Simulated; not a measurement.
**Lattice dynamics of CaSe(001) slab, 2 layers**

The cell of CaSe(001) slab, 2 layers is at rest. What are its phonons? After the zone centre comes a 4×4×1 q mesh on a 8×8×1 k mesh.

Program: an electronic-structure code. Level of theory: DFT PBEsol, scalar-relativistic, plane waves, PAW; PAW set soft_1. Results are calculated unless marked as measured.

## (1) Starting point

The cell holds 4 atoms: 2 Ca and 2 Se. Its edges and angles: a = 4.065 Å, b = 4.065 Å, c = 29.720 Å, α = 90.0°, β = 90.0°, γ = 90.0°. Vacuum lies along c.

## (2) Zone-centre response

The cell comes from relaxations at this level that are not shown. The zone centre comes first: it holds the modes that light can see, as far as symmetry allows. The response to a homogeneous field gives the Born charges and the dielectric tensor.

Input file input.yaml:

```yaml
crystal:
  lattice:
    - [2.8746987859, 2.8746987859, 0.0]
    - [-2.8746987859, 2.8746987859, 0.0]
    - [0.0, 0.0, 29.72001088]
  atoms:
    - { symbol: Ca, position: [0.0, 0.0, 0.222833663] }
    - { symbol: Ca, position: [0.5, 0.5, 0.3141782535] }
    - { symbol: Se, position: [0.5, 0.5, 0.2162261319] }
    - { symbol: Se, position: [0.0, 0.0, 0.3207857846] }
  periodic: [true, true, false]
kpoints:
  mp_grid: { grid: [8, 8, 1] }
hamiltonian:
  xc: pbesol
  pseudopotentials: { kind: paw, paw: { folder: soft_1 }, xc_functional: pbe }
scf:
  occupations: { method: fixed }
output:
  eigenvalues: true
phonons:
  method: dfpt
  dielectric: true
```

The run is started by

```
> dft run input.yaml --threads 4 --pin off --max-ram 16384MiB --backend cpu --events-out ev --progress --plain --runs-dir out
```

Numbers of over 12 decimals in the logs are rounded to 6 here.

Log:

```text
Warning: phonons.dielectric: true without phonons.rigid_motions: the static dielectric tensor ε⁰ will be withheld (ε∞, Z* and the rows of modes are given); for a crystal or a slab, whose only rigid motions are the translations, set phonons.rigid_motions: translations
Warning: crystal.symmetry: narrowed to the stabiliser of the run's FFT grids — unitary ops 16 → 8. A phonons.method: dfpt run fills in the rows of the dynamical matrix that it does not solve by its symmetry operations, which is exact only for operations that map its FFT grids onto themselves: filled in by any other, the frequencies could depend on the order in which like atoms are typed, or, by more than the grids' own error, on where the crystal sits among the grids' points. Excluded: 8 operations. The run can therefore solve more perturbations, solve them on more k-points, or both, and cost more. [rest of the remark cut]
Engine: dft, aarch64-unknown-linux-gnu
Pseudopotentials: kind: paw
Pseudopotential: Ca, paw, valence charge 10, recommended cutoff 420 eV (normal), soft_1/Ca.paw
Pseudopotential: Se, paw, valence charge 16, recommended cutoff 420 eV (normal), soft_1/Se.paw
Functional definition: PBEsol
  exchange = pbesol_x
  correlation = pbesol_c
Crystal: 4 atoms, lattice volume = 491.206 Å³
Basis set: ecut = 420 eV, 9635 PW (Γ), exchange–correlation on 60×60×400 points (8 copies of the dense FFT grid, shifted against one another)
Bands: 32, of which v1, the nominal top of the filled ones, is band 26 counted from 1 (25 counted from 0)
Symmetry: 16 space group operations
k-points: 21 of 64 (irreducible under 2 space group operations, time reversal used)
Non-local potential: Ca, projectors of the file, l = 0: 3, l = 1: 2, l = 2: 2
Non-local potential: Se, projectors of the file, l = 0: 2, l = 1: 2, l = 2: 3, l = 3: 1
PAW form: soft (Blöchl's): semilocal exchange-correlation on the pseudo side does not see the compensation charge
PAW frozen core: Ca, regenerated for the run's functional, and the local potential with it (the file was generated under x = pbe(κ = 0.804, μ = 0.219515), c = pbe(β = 0.066725))
PAW frozen core: Se, regenerated for the run's functional, and the local potential with it (the file was generated under x = pbe(κ = 0.804, μ = 0.219515), c = pbe(β = 0.066725))
PAW one-centre angular grid: Ca, 110 points (default); XC on 64 Gauss nodes
PAW one-centre angular grid: Se, 590 points (default); XC on 64 Gauss nodes
Initial density: superposition of atomic densities (neutral atoms: chi_scale 0, normalization atom)
Initial wavefunctions: pseudopotential atomic-orbital guess
Functional: x = pbesol(κ = 0.804, μ = 0.123457), c = pbesol(β = 0.046)
SCF iter   1: F=—  HF=-14444.155320 eV  |F-HF|=—  |Δ(HF+E_count)|=         —  Δρ=1.37e-2  dr2=3.05e0  ethr=3.10e-3  ⟨swp⟩=10.2  Hψ=3841  notcnv=0  defer=89
preconditioner: auto → Resta (q_TF=auto, 1.876 Å⁻¹)  ε∞=1.5  [insulator: Δε(μ)=3.077 eV  Ē_g=9.391 eV  n_scr=60 (ndim 8)  ℏωp=6.7 eV  f_vac=0.730  ε∞_Penn≈1.5  vacuum switching on, ρ_ref=6.4e-3 e/Å³]
SCF iter   2: F=—  HF=-14443.245023 eV  |F-HF|=—  |Δ(HF+E_count)|=   9.10e-1  Δρ=5.88e-3  dr2=2.69e-1  ethr=3.10e-3  ⟨swp⟩=5.2  Hψ=1428  notcnv=0  defer=80
SCF iter   3: F=—  HF=-14443.217037 eV  |F-HF|=—  |Δ(HF+E_count)|=   2.80e-2  Δρ=2.48e-3  dr2=4.85e-2  ethr=5.17e-4  ⟨swp⟩=3.7  Hψ=1212  notcnv=0  defer=84
SCF iter   4: F=—  HF=-14443.233124 eV  |F-HF|=—  |Δ(HF+E_count)|=   1.61e-2  Δρ=6.84e-4  dr2=6.10e-3  ethr=9.33e-5  ⟨swp⟩=5.1  Hψ=1437  notcnv=0  defer=84
SCF iter   5: F=—  HF=-14443.233177 eV  |F-HF|=—  |Δ(HF+E_count)|=   5.28e-5  Δρ=2.99e-4  dr2=4.86e-4  ethr=1.17e-5  ⟨swp⟩=4.4  Hψ=1444  notcnv=0  defer=84
SCF iter   6: F=—  HF=-14443.233583 eV  |F-HF|=—  |Δ(HF+E_count)|=   4.07e-4  Δρ=6.65e-5  dr2=2.03e-5  ethr=9.34e-7  ⟨swp⟩=3.0  Hψ=1167  notcnv=0  defer=84
SCF iter   7: F=—  HF=-14443.233597 eV  |F-HF|=—  |Δ(HF+E_count)|=   1.34e-5  Δρ=1.93e-5  dr2=1.93e-6  ethr=3.91e-8  ⟨swp⟩=3.6  Hψ=1468  notcnv=0  defer=82
SCF iter   8: F=—  HF=-14443.233636 eV  |F-HF|=—  |Δ(HF+E_count)|=   3.92e-5  Δρ=4.89e-6  dr2=1.09e-7  ethr=3.71e-9  ⟨swp⟩=3.1  Hψ=1435  notcnv=0  defer=82
SCF iter   9: F=—  HF=-14443.233636 eV  |F-HF|=—  |Δ(HF+E_count)|=   1.83e-7  Δρ=8.30e-7  dr2=3.07e-9  ethr=2.10e-10  ⟨swp⟩=3.0  Hψ=1295  notcnv=0  defer=82
SCF iter  10: F=—  HF=-14443.233636 eV  |F-HF|=—  |Δ(HF+E_count)|=   2.78e-9  Δρ=1.98e-7  dr2=1.49e-10  ethr=5.90e-12  ⟨swp⟩=3.0  Hψ=1360  notcnv=0  defer=82
SCF iter  11: F=-14443.233636 eV  HF=-14443.233636 eV  |F-HF|=3.82e-11  |Δ(HF+E_count)|=   1.15e-9  Δρ=4.72e-8  dr2=1.16e-11  ethr=1.00e-12  ⟨swp⟩=35.7  Hψ=7707  notcnv=0
SCF 1 converged in 11 iterations: F = -14443.233636 eV  dr2 = 1.16e-11
  greatest PAW one-centre occupation: 1.000 electrons in one spin orbital (limit 2), on the Se atom at site 3 (counted from 0), in its partial waves of l = 2
DFPT response loops at Γ: preconditioner auto → none (the input reference at scf.mixing.eps_inf says where Resta's filter doesn't serve); β = 0.50; Broyden in place of MSR1
── the response to a field inside a basis, on 10×10×1 k-points: an SCF that follows is theirs, and a resumed run solves both again ──
Bands: 27, of which v1, the nominal top of the filled ones, is band 26 counted from 1 (25 counted from 0)
k-points: 15 of 100 (irreducible under 8 space group operations)
Initial density: handed on by an earlier stage of this run
Initial wavefunctions: pseudopotential atomic-orbital guess (no wavefunctions were taken with the density)
Eigensolver: Dense (15 Hₖ)
SCF iter   1: F=—  HF=-14443.219541 eV  |F-HF|=—  |Δ(HF+E_count)|=         —  Δρ=5.86e-5  dr2=3.28e-6  ethr=1.00e-1
preconditioner: auto → Resta (q_TF=auto, 1.876 Å⁻¹)  ε∞=1.9  [insulator: Δε(μ)=2.469 eV  Ē_g=7.110 eV  n_scr=60 (ndim 8)  ℏωp=6.7 eV  f_vac=0.759  ε∞_Penn≈1.9  vacuum switching on, ρ_ref=3.7e-3 e/Å³]
SCF iter   2: F=—  HF=-14443.219547 eV  |F-HF|=—  |Δ(HF+E_count)|=   6.56e-6  Δρ=3.07e-5  dr2=9.53e-7  ethr=6.31e-9
SCF iter   3: F=-14443.219550 eV  HF=-14443.219550 eV  |F-HF|=3.66e-8  |Δ(HF+E_count)|=   2.56e-6  Δρ=3.81e-6  dr2=7.25e-8  ethr=1.83e-9
SCF 1 converged in 3 iterations: F = -14443.219550 eV  dr2 = 7.25e-8
DFPT response loops at Γ: mixed as the last ones told, above
SCF converged after 11 iterations
Free energy (F): -14443.233636 eV
Harris-Foulkes:  -14443.233636 eV  (|F-HF|=3.82e-11)
Internal energy: -14443.233636 eV  (E = F + TS)
E sigma→0 (E₀):  -14443.233636 eV
Fermi energy:    -4.905890 eV
--- Per-component energies (eV) ---
  E_band       = -1632.967168
  E_kinetic    = 733.017196
  E_local      = -90499.682105  (includes V_loc(G=0)·N_el)
  E_nonlocal   = -524.272859
  E_hartree    = 44840.367459
  E_xc         = -424.468621
  E_vxc        = -499.431456  (∫ρ·V_xc dr)
  E_paw        = -5859.910282  (= ΣΔE_a)
  E_vpaw       = -523.331769  (= ΣTr[D̂ρ^β])
  E_aug_tail   = -0.000764  (compensation charges beyond the density's cutoff)
  E_ewald      = 37289.461848
  E_core_change = 2.254493  (= ΣΔE_core)
  E_smearing   = -0.000000  (= −TS)
  E_closure    = 0.000000  (closes the sum)
  Σ components = -14443.233636   (vs F -14443.233636, Δ=0.00e0)
--- Band table (eV; the first three rows and the last of 21) ---
  k-point 0: bands = [... 22 lower, -5.2395, -5.2395, -4.9059, -4.9059, -2.6713, -1.8123 (-1.8123°), -1.6733 (-1.6733°), -0.6837, ... 2 higher]
  k-point 1: bands = [... 22 lower, -5.5367, -5.4210, -5.3558, -5.0710, -2.2448, -1.6285 (-1.6285°), -1.2908 (-1.2908°), -0.8113 (-0.8115°), ... 2 higher]
  k-point 2: bands = [... 22 lower, -6.0874, -5.6529, -5.6025, -5.4155, -1.5103, -1.2292 (-1.2292°), -0.8258 (-0.8258°), -0.6603 (-0.6603°), ... 2 higher]
  k-point 20: bands = [... 22 lower, -6.2630, -6.2630, -5.5713, -5.5713, -2.1834, -2.1834, 0.4169, 0.4169, ... 2 higher]
  ° read free of the cell's end (the report's vacuum.weakly_bound_levels)
--- Phonons (Γ-DFPT): 8 representative perturbations + reference, on 21 of 64 k-points (Σ response iterations 39) ---
  ASR residual: 9.877e-5 → 0.000e0 eV/Å²; symmetrization residual: 9.166e-6 eV/Å²
  The last average, over the group as it would stand without the narrowing to the FFT grids, took up to 4.545e-6 eV/Å² of the zone centre's force constants
  ASR residual per site (eV/Å²): 9.16e-5 8.95e-5 9.88e-5 9.53e-5
  Γ frequencies (cm⁻¹): 0.00 0.00 0.00 71.31 71.31 110.49 169.23 201.26 201.26 205.16 205.16 209.15
  ε∞ (high-frequency dielectric tensor):
        2.041034    -0.000000    -0.000000
       -0.000000     2.041034     0.000000
       -0.000000     0.000000     1.181367
  α∞ (the layer's polarisability for a field applied outside it; Å, Gaussian; ε∞ is over the cell's 29.720 Å):
        2.462091    -0.000000    -0.000000
       -0.000000     2.462091     0.000000
       -0.000000     0.000000     0.428941
  ε⁰ (static dielectric tensor): not given — the deck does not say what the cell's rigid motions are, and on a molecule in a box or a wire the rigid rotations would enter the sum over the modes at Γ. For a crystal or a slab, whose only rigid motions are the translations, set phonons.rigid_motions: translations.
  Born effective charges Z* (e; rows j = field, columns β = displacement):
    site 0:
         2.52527    0.00000    0.00000
        -0.00000    2.52527   -0.00000
         0.00000   -0.00000    0.38043
    site 1:
         2.52527   -0.00000   -0.00000
        -0.00000    2.52527    0.00000
        -0.00000    0.00000    0.38043
    site 2:
        -2.52527    0.00000   -0.00000
         0.00000   -2.52527    0.00000
        -0.00000   -0.00000   -0.38043
    site 3:
        -2.52527    0.00000    0.00000
         0.00000   -2.52527   -0.00000
         0.00000    0.00000   -0.38043
  Z* charge neutrality: 2.952e-3 e pre-enforcement
  solved inside a basis spanned on kpoints, on 10×10×1 k-points, its susceptibility summed on 12×12×1: ε∞ is read to err by 5.4e-3, Z* by 1.9e-2 e (field_mesh: kpoints solves on kpoints); Z* is corrected for what the basis lacks
  optical modes at Γ without the LO–TO term, one row a degenerate level:
      ω (cm⁻¹)  modes    IR ((D/Å)²/amu)
         71.31      2             0.0000
        110.49      1             0.0000
        169.23      1             0.0000
        201.26      2            22.1356
        205.16      2             0.0000
        209.15      1             0.2512
```

It took 2.3 min on 4 threads of Arm Neoverse V2, shared host; peak memory 2.1 GiB; 8.5 min of CPU time.

Numbers from this step:

```yaml
gap_on_the_k_mesh: 2.235 eV
sum_rule_residual_before_enforcement: 9.88e-5 eV/Å²
miss_of_the_charge_sum_rule: 0.002952 e
estimated_error_of_the_dielectric_tensor: 0.005448
estimated_error_of_the_born_charges: 0.01858 e
point_group: 4/mmm
area_per_atom: 4.132 Å²
highest_optical_mode_at_the_zone_centre_no_lo_to_term: 209.2 cm⁻¹
lowest_optical_zone_centre_mode: 71.31 cm⁻¹
largest_born_charge_third_of_the_trace: 1.810 e
```

Without the LO-TO term. Patterns of degenerate modes are one choice out of their space. The modes at Γ (shares of kinetic energy by element, %):

```csv
mode,frequency (cm⁻¹),symmetry,Ca %,Se %
1,0.0,acoustic,34,66
2,0.0,acoustic,34,66
3,0.0,acoustic,34,66
4,71.3,Eg,29,71
5,71.3,Eg,29,71
6,110.5,A1g,4,96
7,169.2,A1g,96,4
8,201.3,Eu,66,34
9,201.3,Eu,66,34
10,205.2,Eg,71,29
11,205.2,Eg,71,29
12,209.2,A2u,66,34
```

Displacements in mode 5 (71.3 cm⁻¹), the largest set to 1:
```
Ca1  0.89  0.00  0.00
Ca2 -0.89  0.00  0.00
Se3  1.00  0.00  0.00
Se4 -1.00  0.00  0.00
```

Displacements in mode 6 (110.5 cm⁻¹), the largest set to 1:
```
Ca1  0.00  0.00 -0.30
Ca2  0.00  0.00  0.30
Se3  0.00  0.00  1.00
Se4  0.00  0.00 -1.00
```

High-frequency dielectric tensor, averaged over the cell of height 29.7 Å or as lengthened by the program, vacuum included. Tensor:

```csv
,x,y,z
x,2.041,0,0
y,0,2.041,0
z,0,0,1.181
```

Born charge (rows field, columns displacement) (e), principal values of the symmetric part by kind of site:

```csv
atom,atoms with these values,low,middle,high,mean
Ca1,2,0.38,2.53,2.53,1.81
Se3,2,-2.53,-2.53,-0.38,-1.81
```

In full for Se3:

```
-2.53  0.00  0.00
 0.00 -2.53  0.00
 0.00  0.00 -0.38
```

Transverse modes. Lines of the infrared spectrum (strongest = 100):

```csv
position (cm⁻¹),label,relative intensity
71,Eg,0.0
110,A1g,0.0
169,A1g,0.0
201,Eu,100
205,Eg,0.0
209,A2u,1.1
```

Before it was imposed, the acoustic sum rule was missed by 9.9e-5 eV/Å² and the charge sum rule by 0.0030 e. Small misses are needed for a sound result but don't prove that mesh and cutoff are converged. The lowest optical mode is real, 71.3 cm⁻¹.

[end of part 1 of 2]

[Logs are printed without paths, hosts, clocks, repeated set-up lines and the standing remarks that a program may print on its own settings, such as how far it seeks lower states.]

[Hosts, paths, dates, database ids (printed as entryN), source tags and the programs' standing remarks are cut or masked in the printed files.]
